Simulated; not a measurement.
# What Na3SF (built on the sites of a database entry of Ag3SI) distorts into

Aim: this structure of Na3SF (built on the sites of a database entry of Ag3SI) is to be tested for unstable modes, and one is followed downhill.

Method: DFT PBEsol, scalar-relativistic, plane waves, PAW.

The structure was built from a prototype and need not be the compound's stable phase.

## 1. Starting point

Symmetry: Pm-3m, No. 221, cubic system. The conventional cell has a = 4.395 Å, b = 4.395 Å, c = 4.395 Å, α = 90.00°, β = 90.00°, γ = 90.00°. Nearest to Na lie 2 F at 2.20 Å and 4 S at 3.11 Å and 8 Na at 3.11 Å. Nearest to S lie 12 Na at 3.11 Å. Nearest to F lie 6 Na at 2.20 Å. Farther neighbours and most contacts between anions are not listed.

## 2. Response at finite wavevector

The cell comes from relaxations at this level that are not shown. Stability and thermal properties need the whole zone. Linear response on a 2×2×2 q mesh gives force constants as far as a supercell of that size would, and the tensors from the zone-centre run are typed in so that the long-range dipole term is interpolated apart.

File input.yaml:

```yaml
crystal:
  lattice:
    - [3.107650265, 1.7942027171, 2.5377251456]
    - [-3.107650265, 1.7942027171, 2.5377251456]
    - [0.0, -3.588405434, 2.5377251456]
  atoms:
    - { symbol: Na, position: [0.593679073, 0.5938957851, 0.0937757488] }
    - { symbol: Na, position: [0.0937757488, 0.593679073, 0.5938957851] }
    - { symbol: Na, position: [0.5938957851, 0.0937757488, 0.593679073] }
    - { symbol: S, position: [0.0937761978, 0.0937761978, 0.0937761978] }
    - { symbol: F, position: [0.5937731954, 0.5937731954, 0.5937731954] }
kpoints:
  mp_grid: { grid: [6, 6, 6] }
hamiltonian:
  xc: pbesol
scf:
  occupations: { method: fixed }
output:
  eigenvalues: true
phonons:
  method: dfpt
  qmesh: [2, 2, 2]
  temperatures: { t_max: 1000, t_step: 50 }
  qpath:
    path:
      - [[0.0, 0.0, 0.0], [0.5, 0.5, 0.5], [0.50008914, 0.49991086, 0.5]]
      - [[0.5, -0.49991086, 0.49991086], [0.5, 0.0, 0.0], [0.0, 0.0, 0.0], [0.49995543, -0.49995543, 0.0]]
      - [[0.50004457, 0.0, 0.49995543], [0.5, 0.0, 0.5], [0.0, 0.0, 0.0]]
    npoints: 10
  non_analytic_term:
    high_frequency_dielectric_tensor: [[3.3955, 0.0, 0.0], [0.0, 3.3955, 0.0], [0.0, 0.0, 3.3958]]
    born_effective_charges:
      - { species: Na, tensor: [[1.2181, 0.0, 0.0], [0.0, 0.955, 0.1859], [0.0, 0.1859, 1.0872]] }
      - { species: Na, tensor: [[1.0208, -0.1139, -0.161], [-0.1139, 1.1523, -0.093], [-0.161, -0.093, 1.0872]] }
      - { species: Na, tensor: [[1.0208, 0.1139, 0.161], [0.114, 1.1523, -0.0929], [0.161, -0.093, 1.0872]] }
      - { species: S, tensor: [[-1.9696, 0.0001, 0.0], [-0.0001, -1.9696, 0.0], [0.0, 0.0, -1.9715]] }
      - { species: F, tensor: [[-1.29, 0.0, 0.0], [0.0, -1.29, 0.0], [0.0, 0.0, -1.2901]] }
    source: "zone-centre run at this cell"
```

On the command line:

```sh
$ dft run input.yaml --threads 8 --pin off --max-ram 14336MiB --backend cpu --events-out ev --progress --plain --runs-dir out
```

Numbers of over 12 decimals in the logs are rounded to 6 here.

The log of the run:

```text
Warning: phonons: the dynamical matrix that this run interpolates holds no multipole term above the dipole-dipole one, and a site of this crystal is no centre of inversion, so its interpolated transverse optical and acoustic branches and sound speeds can stay off near Gamma, and the density of states and the thermodynamics with them. What a run solves at a wave vector of phonons.qpoints, Gamma apart, where the deck admits one, is free of this, and under fd what a larger phonons.supercell samples
Engine: dft, x86_64-unknown-linux-gnu
Pseudopotentials: kind: paw
Pseudopotential: Na, paw, valence charge 9, recommended cutoff 420 eV (normal), Na.paw
Pseudopotential: S, paw, valence charge 6, recommended cutoff 420 eV (normal), S.paw
Pseudopotential: F, paw, valence charge 7, recommended cutoff 420 eV (normal), F.paw
Functional definition: PBEsol
  exchange = pbesol_x
  correlation = pbesol_c
Crystal: 5 atoms, lattice volume = 84.898 Å³
Basis set: ecut = 420 eV, 1647 PW (Γ), exchange–correlation on 60×60×60 points (8 copies of the dense FFT grid, shifted against one another)
Bands: 25, of which v1, the nominal top of the filled ones, is band 20 counted from 1 (19 counted from 0)
Symmetry: 3 space group operations
k-points: 40 of 216 (time reversal used)
Non-local potential: Na, projectors of the file, l = 0: 3, l = 1: 2, l = 2: 1
Non-local potential: S, projectors of the file, l = 0: 2, l = 1: 2, l = 2: 2
Non-local potential: F, projectors of the file, l = 0: 2, l = 1: 2, l = 2: 1
PAW form: soft (Blöchl's): semilocal exchange-correlation on the pseudo side does not see the compensation charge
PAW frozen core: Na, regenerated for the run's functional, and the local potential with it (the file was generated under x = pbe(κ = 0.804, μ = 0.219515), c = pbe(β = 0.066725))
PAW frozen core: S, regenerated for the run's functional, and the local potential with it (the file was generated under x = pbe(κ = 0.804, μ = 0.219515), c = pbe(β = 0.066725))
PAW frozen core: F, regenerated for the run's functional, and the local potential with it (the file was generated under x = pbe(κ = 0.804, μ = 0.219515), c = pbe(β = 0.066725))
PAW one-centre angular grid: Na, 110 points (default); XC on 64 Gauss nodes
PAW one-centre angular grid: S, 110 points (default); XC on 64 Gauss nodes
PAW one-centre angular grid: F, 110 points (default); XC on 64 Gauss nodes
Initial density: superposition of atomic densities (neutral atoms: chi_scale 0, normalization atom), corrected by the library's trained network
Initial wavefunctions: pseudopotential atomic-orbital guess
Functional: x = pbesol(κ = 0.804, μ = 0.123457), c = pbesol(β = 0.046)
SCF iter   1: F=—  HF=-6118.530663 eV  |F-HF|=—  |Δ(HF+E_count)|=         —  Δρ=8.76e-3  dr2=5.28e-2  ethr=1.77e-3  ⟨swp⟩=4.6  Hψ=3691  notcnv=0  defer=104
preconditioner: auto → Resta (q_TF=auto, 2.407 Å⁻¹)  ε∞=2.2  [insulator: Δε(μ)=2.435 eV  Ē_g=20.867 eV  n_scr=18 (ndim 8)  ℏωp=22.8 eV  f_vac=0.000  ε∞_Penn≈2.2]
SCF iter   2: F=—  HF=-6118.513985 eV  |F-HF|=—  |Δ(HF+E_count)|=   1.67e-2  Δρ=3.22e-3  dr2=4.45e-3  ethr=1.32e-4  ⟨swp⟩=2.0  Hψ=2080  notcnv=0  defer=113
SCF iter   3: F=—  HF=-6118.513079 eV  |F-HF|=—  |Δ(HF+E_count)|=   9.06e-4  Δρ=8.57e-4  dr2=8.15e-4  ethr=1.11e-5  ⟨swp⟩=2.0  Hψ=1724  notcnv=0  defer=113
SCF iter   4: F=—  HF=-6118.513033 eV  |F-HF|=—  |Δ(HF+E_count)|=   4.65e-5  Δρ=3.44e-4  dr2=1.24e-4  ethr=2.04e-6  ⟨swp⟩=2.0  Hψ=1226  notcnv=0  defer=116
SCF iter   5: F=—  HF=-6118.513040 eV  |F-HF|=—  |Δ(HF+E_count)|=   7.47e-6  Δρ=5.13e-5  dr2=1.92e-6  ethr=3.11e-7  ⟨swp⟩=2.0  Hψ=1240  notcnv=0  defer=40
SCF iter   6: F=—  HF=-6118.513042 eV  |F-HF|=—  |Δ(HF+E_count)|=   2.36e-6  Δρ=1.49e-5  dr2=1.68e-7  ethr=4.80e-9  ⟨swp⟩=2.3  Hψ=1626  notcnv=0  defer=40
SCF iter   7: F=—  HF=-6118.513043 eV  |F-HF|=—  |Δ(HF+E_count)|=   8.01e-8  Δρ=2.03e-6  dr2=2.46e-9  ethr=4.20e-10  ⟨swp⟩=3.0  Hψ=1760  notcnv=0  defer=40
SCF iter   8: F=—  HF=-6118.513043 eV  |F-HF|=—  |Δ(HF+E_count)|=   3.85e-9  Δρ=3.06e-7  dr2=5.80e-11  ethr=6.14e-12  ⟨swp⟩=2.5  Hψ=1535  notcnv=0  defer=40
SCF iter   9: F=-6118.513043 eV  HF=-6118.513043 eV  |F-HF|=1.82e-12  |Δ(HF+E_count)|=  5.37e-11  Δρ=3.73e-8  dr2=1.05e-12  ethr=1.00e-12  ⟨swp⟩=10.2  Hψ=5032  notcnv=0
SCF 1 converged in 9 iterations: F = -6118.513043 eV  dr2 = 1.05e-12
  greatest PAW one-centre occupation: 0.999 electrons in one spin orbital (limit 2), on the Na atom at site 2 (counted from 0), in its partial waves of l = 0
NSCF: frozen V_eff on 40 k-points
NSCF: frozen V_eff on 112 k-points
DFPT response loops at q = (0, 0, 0) (fractional): preconditioner auto → none (the input reference at scf.mixing.eps_inf says where Resta's filter doesn't serve); β = 0.50; Broyden in place of MSR1
NSCF: frozen V_eff on 224 k-points
DFPT response loops at q = (0, 0, -0.5) (fractional): preconditioner auto → Resta (q_TF=auto, 2.407 Å⁻¹)  ε∞=5.0 (no band partly filled); β = 1.00, the filter's whole step (`scf.mixing.beta` (0.50) is not read by the response loops at its default; to damp them type it under 1.00, their step now; it binds the ground state too); Broyden in place of MSR1
NSCF: frozen V_eff on 224 k-points
DFPT response loops at q = (0, -0.5, -0.5) (fractional): mixed as the last ones told, above
NSCF: frozen V_eff on 224 k-points
DFPT response loops at q = (-0.5, -0.5, -0.5) (fractional): mixed as the last ones told, above
SCF converged after 9 iterations
Free energy (F): -6118.513043 eV
Harris-Foulkes:  -6118.513043 eV  (|F-HF|=1.82e-12)
Internal energy: -6118.513043 eV  (E = F + TS)
E sigma→0 (E₀):  -6118.513043 eV
Fermi energy:    3.686552 eV
--- Per-component energies (eV) ---
  E_band       = -659.840612
  E_kinetic    = 677.839317
  E_local      = -4639.136543  (includes V_loc(G=0)·N_el)
  E_nonlocal   = 450.276060
  E_hartree    = 1689.506260
  E_xc         = -291.916664
  E_vxc        = -340.398975  (∫ρ·V_xc dr)
  E_paw        = -1538.122914  (= ΣΔE_a)
  E_vpaw       = -187.434791  (= ΣTr[D̂ρ^β])
  E_aug_tail   = 0.001769  (compensation charges beyond the density's cutoff)
  E_ewald      = -2467.228801
  E_core_change = 0.268473  (= ΣΔE_core)
  E_smearing   = -0.000000  (= −TS)
  E_closure    = 0.000000  (closes the sum)
  Σ components = -6118.513043   (vs F -6118.513043, Δ=0.00e0)
--- Band table (eV; the first three rows and the last of 40) ---
  k-point 0: bands = [... 16 lower, -0.9226, 3.5469, 3.5469, 3.5470, 6.1327, 9.1666, 9.1666, 13.2829, ... 1 higher]
  k-point 1: bands = [... 16 lower, -0.9196, 2.9954, 3.5508, 3.5509, 6.6893, 9.3151, 9.6766, 12.5841, ... 1 higher]
  k-point 2: bands = [... 16 lower, -0.9130, 2.2270, 3.5588, 3.5589, 7.5847, 9.6653, 10.3374, 11.8647, ... 1 higher]
  k-point 39: bands = [... 16 lower, -1.2144, 2.5763, 2.5766, 2.5766, 9.3670, 9.3682, 9.3682, 11.9365, ... 1 higher]
--- Phonons (Γ-DFPT): 7 representative perturbations + reference (Σ response iterations 22) ---
  ASR residual: 4.404e-3 → 0.000e0 eV/Å²; symmetrization residual: 3.431e-6 eV/Å²
  ASR residual per site (eV/Å²): 4.14e-3 3.11e-3 3.11e-3 3.57e-6 4.40e-3
  Γ frequencies (cm⁻¹): 0.00 0.00 0.00 82.38 82.40 82.40 109.00 109.10 109.10 203.38 203.38 203.40 363.16 363.16 363.18
--- Phonons (arbitrary-q DFPT): 4 irreducible q on the 2×2×2 mesh ---
  q = [0.0000, 0.0000, 0.0000] (star 1, of the zone-centre solve; hermiticity 7.87e-7, symmetrization 2.79e-7): -0.00 -0.00 -0.00 82.38 82.40 82.40 109.00 109.10 109.10 203.38 203.38 203.40 363.16 363.16 363.18
  q = [0.0000, 0.0000, -0.5000] (star 3, 15 solved perturbations on 112 of 216 k-point pairs; hermiticity 9.92e-7, symmetrization 4.48e-14): 68.42 68.44 94.43 101.14 101.23 105.57 105.57 176.86 179.11 187.04 187.06 303.15 329.13 362.54 362.55
  q = [0.0000, -0.5000, -0.5000] (star 3, 15 solved perturbations on 112 of 216 k-point pairs; hermiticity 5.47e-7, symmetrization 5.84e-14): -69.78 93.56 99.48 99.55 105.95 105.96 159.09 159.09 164.32 211.05 254.51 295.61 295.61 337.21 361.98
  q = [-0.5000, -0.5000, -0.5000] (star 1, 7 solved perturbations in 640 linear systems a pass and spin channel, the states on 112 of 216 k-point pairs; hermiticity 6.72e-7, symmetrization 1.16e-7): -69.55 -69.55 -69.50 135.39 135.47 135.47 185.55 185.55 185.57 254.31 254.31 293.03 293.03 293.04 359.44
  sum rule: each row above includes the acoustic sum rule's correction from the zone centre's row sums; it moved no ω² by more than (8.56 cm⁻¹)²
  mesh force constants: q→R imaginary residual 0.00e0; ASR residual 4.404e-3 → 0.000e0 eV/Å²; symmetrization residual 5.329e-15 eV/Å²
  interpolated dispersion: 74 rows × 15 modes
  density of states and harmonic sums: on the 14×14×14 q-mesh, interpolated from the force constants of a 2×2×2 supercell (with the dipole–dipole term of supplied tensors)
  largest difference from the sums on the solved wave vectors: F 1.06e-1 eV, S 1.37e-4 and C_V 3.11e-5 eV/K
  zero-point energy: 0.167064 eV/cell   skipped modes (ω ≤ 0): 359, of them read as no rigid motion or as one in doubt: 356 (7.617e-1 modes/cell left out, lowest -69.78 cm⁻¹)   left out of the sums: 5.09e-2 of the cell's modes: C_V's classical limit lies that fraction below 3 k_B per atom; for a crystal, a wire or a layer, F and S can be off by more, and a phonons.interpolated_qmesh denser along its periods is the remedy for the sampling
```

Run time: 62 s. Hardware: 8 threads of Intel Xeon 6975P-C (Granite Rapids), shared host; peak memory 0.98 GiB; 7.4 min of CPU time.

This step gave:

| Item | Value |
| --- | --- |
| gap on the k-mesh | 2.446 eV |
| volume per atom | 16.98 Å³ |
| sum-rule residual before enforcement | 0.004404 eV/Å² |
| lowest frequency on the path | -69.78 cm⁻¹ |
| point group | 3 |
| highest frequency on the path or at a solved wavevector | 392.4 cm⁻¹ |
| highest optical mode at the zone centre (no LO-TO term) | 363.2 cm⁻¹ |
| lowest optical zone-centre mode | 82.38 cm⁻¹ |
| lowest mode on the q mesh (acoustic modes at Γ apart) | -69.78 cm⁻¹ |

Frequencies (cm⁻¹) solved at each irreducible wavevector; negative means imaginary. Frequencies by wavevector, by row:

```csv
q in reciprocal lattice units,star,mode 1,mode 2,mode 3,mode 4,mode 13,mode 14,mode 15
0 0 0,1,0,0,0,82.4,363.2,363.2,363.2
0 0 -0.5,3,68.4,68.4,94.4,101.1,329.1,362.5,362.6
0 -0.5 -0.5,3,-69.8,93.6,99.5,99.5,295.6,337.2,362
-0.5 -0.5 -0.5,1,-69.5,-69.5,-69.5,135.4,293,293,359.4
```

Interpolated from a 2×2×2 q mesh, rough between the solved points, with the LO-TO term (at Γ the limit along the path; where Γ stands inside the path, tables give the limit on arrival). The phonon branches at the labelled points (cm⁻¹):

| point | branch 1 | branch 2 | branch 3 | branch 4 | branch 12 | branch 13 | branch 14 | branch 15 |
| --- | --- | --- | --- | --- | --- | --- | --- | --- |
| Γ | 0 | 0 | 0 | 82 | 239 | 363 | 363 | 392 |
| halfway | 21 | 48 | 48 | 120 | 255 | 337 | 337 | 378 |
| T | -70 | -70 | -70 | 135 | 293 | 293 | 293 | 359 |
| 0.00 of the way | -70 | -70 | -70 | 135 | 293 | 293 | 293 | 359 |
| H2 | -70 | -70 | -70 | 135 | 293 | 293 | 293 | 359 |
| jump to H0 | -70 | -70 | -70 | 135 | 293 | 293 | 293 | 359 |
| halfway | -45 | 36 | 44 | 124 | 291 | 303 | 336 | 370 |
| L | 68 | 68 | 94 | 101 | 303 | 329 | 362 | 363 |
| halfway | 50 | 50 | 89 | 91 | 251 | 363 | 363 | 373 |
| Γ | 0 | 0 | 0 | 82 | 239 | 363 | 363 | 392 |
| halfway | 33 | 71 | 95 | 97 | 254 | 337 | 363 | 374 |
| S0 | -70 | 94 | 100 | 100 | 296 | 296 | 337 | 362 |
| jump to S2 | -70 | 94 | 100 | 100 | 296 | 296 | 337 | 362 |
| F | -70 | 94 | 100 | 100 | 296 | 296 | 337 | 362 |
| halfway | 33 | 71 | 95 | 97 | 254 | 337 | 363 | 374 |
| Γ | 0 | 0 | 0 | 82 | 239 | 363 | 363 | 392 |

Symmetry leaves 4 wavevectors to solve. The lowest mode among them, the acoustic zeros apart, lies at q = (0, -0.5, -0.5) and is imaginary, 69.8i cm⁻¹, so the energy falls along it.

## 3. The mode frozen in, largest atomic shift 0 Å

The mode followed lies at q = (0, -0.5, -0.5) with frequency 69.8i cm⁻¹, the softest among the wavevectors solved. At small amplitude the distorted cell has space group no. 127 by a symmetry search on the positions. The undistorted cell that holds it gives the zero of energy on the same k mesh.

System of this step: Na3SF (built on the sites of a database entry of Ag3SI). It takes space group Pm-3m (No. 221, cubic). Conventional cell: a = 4.395 Å, b = 4.395 Å, c = 4.395 Å, α = 90.00°, β = 90.00°, γ = 90.00°. Nearest to Na lie 2 F at 2.20 Å and 4 S at 3.11 Å and 8 Na at 3.11 Å. S has 12 Na at 3.11 Å nearest. Nearest to F lie 6 Na at 2.20 Å. Farther neighbours and most contacts between anions are not listed.

File input.yaml:

```yaml
crystal:
  lattice:
    - [3.107650265, 1.7942027171, 2.5377251456]
    - [-3.107650265, 5.3826081511, -1.0e-10]
    - [-3.107650265, -1.794202717, 5.0754502912]
  atoms:
    - { symbol: Na, position: [0.593679073, 0.2500600182, 0.343835767] }
    - { symbol: Na, position: [0.593679073, 0.7500600182, 0.843835767] }
    - { symbol: Na, position: [0.0937757488, 0.999891644, 0.5937874291] }
    - { symbol: Na, position: [0.0937757488, 0.499891644, 0.0937874291] }
    - { symbol: Na, position: [0.5938957851, 0.7500483379, 0.3437274109] }
    - { symbol: Na, position: [0.5938957851, 0.2500483379, 0.8437274109] }
    - { symbol: S, position: [0.0937761978, 0.0, 0.0937761978] }
    - { symbol: S, position: [0.0937761978, 0.5, 0.5937761978] }
    - { symbol: F, position: [0.5937731954, 0.0, 0.5937731954] }
    - { symbol: F, position: [0.5937731954, 0.5, 0.0937731954] }
kpoints:
  mp_grid: { grid: [6, 4, 4] }
hamiltonian:
  xc: pbesol
scf:
  occupations: { method: gaussian, width: 0.02 }
output:
  forces: true
  stress: true
  eigenvalues: true
```

The log of the run:

```text
[...]
k-point 0: bands = [... 36 lower, 3.5466, 3.5466, 3.5467, 3.6863, 6.1326, 8.1700, 9.0951, 9.1665, ... 5 higher]
  k-point 1: bands = [... 36 lower, 3.1185, 3.3384, 3.5534, 3.6511, 6.7914, 8.5145, 9.0076, 9.4403, ... 5 higher]
  k-point 2: bands = [... 36 lower, 2.9305, 2.9305, 3.5881, 3.5881, 7.9100, 7.9100, 9.7740, 9.7740, ... 5 higher]
  k-point 41: bands = [... 36 lower, 2.4922, 2.4922, 3.6862, 3.6862, 8.1700, 8.1700, 9.0950, 9.0950, ... 5 higher]
[key lines of the parts left out:]
SCF converged after 7 iterations
Free energy (F): -12237.026475 eV
Fermi energy:    4.909533 eV
P = ⅓ Tr σ = -0.0023 GPa (-0.023 kbar)
```

It took 2.1 s on 8 threads; peak memory 0.73 GiB.

This step gave:

```
pressure                         : -0.002323 GPa
energy from the undistorted cell : 0 meV/atom
```

At this level the gap is 2.45 eV on the k-mesh of the self-consistent run, which can miss the band edges.

## 4. The mode frozen in, largest atomic shift 0.45 Å

The atoms are moved along the unstable eigenvector, the largest shift by 0.45 Å, with the cell fixed.

File input.yaml:

```yaml
crystal:
  lattice:
    - [3.107650265, 1.7942027171, 2.5377251456]
    - [-3.107650265, 5.3826081511, -1.0e-10]
    - [-3.107650265, -1.794202717, 5.0754502912]
  atoms:
    - { symbol: Na, position: [0.5936553076, 0.1988634186, 0.2926450931] }
    - { symbol: Na, position: [0.5937028384, 0.8012566177, 0.8950264408] }
    - { symbol: Na, position: [0.0937757354, 0.9998906821, 0.5937961214] }
    - { symbol: Na, position: [0.0937757622, 0.4998926058, 0.0937787368] }
    - { symbol: Na, position: [0.5939195862, 0.6988517383, 0.3949180898] }
    - { symbol: Na, position: [0.593871984, 0.3012449374, 0.792536732] }
    - { symbol: S, position: [0.0936332167, 4.7051e-06, 0.0938197887] }
    - { symbol: S, position: [0.0939191788, 0.4999952949, 0.5937326068] }
    - { symbol: F, position: [0.5937731702, -3.2053e-06, 0.5937982842] }
    - { symbol: F, position: [0.5937732206, 0.5000032053, 0.0937481066] }
kpoints:
  mp_grid: { grid: [6, 4, 4] }
hamiltonian:
  xc: pbesol
scf:
  occupations: { method: gaussian, width: 0.02 }
output:
  forces: true
  stress: true
  eigenvalues: true
```

The log of the run:

```text
[...]
k-point 0: bands = [... 36 lower, 3.3803, 3.5005, 3.5005, 3.5133, 6.1266, 8.2465, 8.6860, 9.1922, ... 5 higher]
  k-point 1: bands = [... 36 lower, 3.0861, 3.2984, 3.3869, 3.4801, 6.7775, 8.5315, 8.9061, 9.4555, ... 5 higher]
  k-point 2: bands = [... 36 lower, 2.9071, 2.9077, 3.4202, 3.4203, 7.8971, 7.8972, 9.7513, 9.7516, ... 5 higher]
  k-point 51: bands = [... 36 lower, 2.4806, 2.4806, 3.6541, 3.6541, 8.0333, 8.0333, 9.1112, 9.1112, ... 5 higher]
[key lines of the parts left out:]
SCF converged after 7 iterations
Free energy (F): -12237.100190 eV
Fermi energy:    4.890412 eV
P = ⅓ Tr σ = 0.5693 GPa (5.693 kbar)
```

The job ended after 2.5 s (8 threads; peak memory 0.8 GiB).

This step gave:

| Item | Value |
| --- | --- |
| pressure | 0.5693 GPa |
| gap on the k-mesh | 2.473 eV |
| energy from the undistorted cell | -7.372 meV/atom |

The energy, extrapolated to zero smearing, is -7.37 meV/atom against the undistorted cell.

The run ends at a pressure of 0.57 GPa, with forces up to 0.020 eV/Å.

## 5. Energy along the mode, all amplitudes (two of the runs are shown above)

An imaginary frequency means negative curvature, so the energy should fall and then rise again as anharmonic terms take over.

Numbers from this step:

| Property | Result |
| --- | --- |
| depth at the lowest point sampled | 7.372 meV/atom |
| largest atomic shift at that point | 0.45 Å |

Table of energy from the parent by largest atomic shift:

| largest atomic shift (Å) | energy from the parent (meV/atom) |
| --- | --- |
| 0.000 | 0 |
| 0.040 | -0.131 |
| 0.080 | -0.517 |
| 0.140 | -1.52 |
| 0.220 | -3.45 |
| 0.320 | -6.03 |
| 0.450 | -7.37 |
| 0.600 | -0.579 |

Displacement at unit largest shift by atom:

```csv
atom,x (Å),y (Å),z (Å),size
Na1,0.71,-0.41,-0.58,1.00
Na2,-0.71,0.41,0.58,1.00
Na3,0.00,0.00,0.00,0.00
Na4,0.00,0.00,0.00,0.00
Na5,0.00,-0.82,0.58,1.00
Na6,0.00,0.82,-0.58,1.00
S7,0.00,0.00,0.00,0.00
S8,0.00,0.00,0.00,0.00
F9,0.00,0.00,0.00,0.00
F10,0.00,0.00,0.00,0.00
```

The lowest of the steps tried is at 0.45 Å, 7.37 meV/atom below the parent; the bottom of the well need not coincide with a step.

(Continued in part 2 of 2.)

[Logs are printed without paths, hosts, clocks, repeated set-up lines and the standing remarks that a program may print on its own settings, such as how far it seeks lower states.]

[Hosts, paths, dates, database ids (printed as entryN), source tags and the programs' standing remarks are cut or masked in the printed files.]
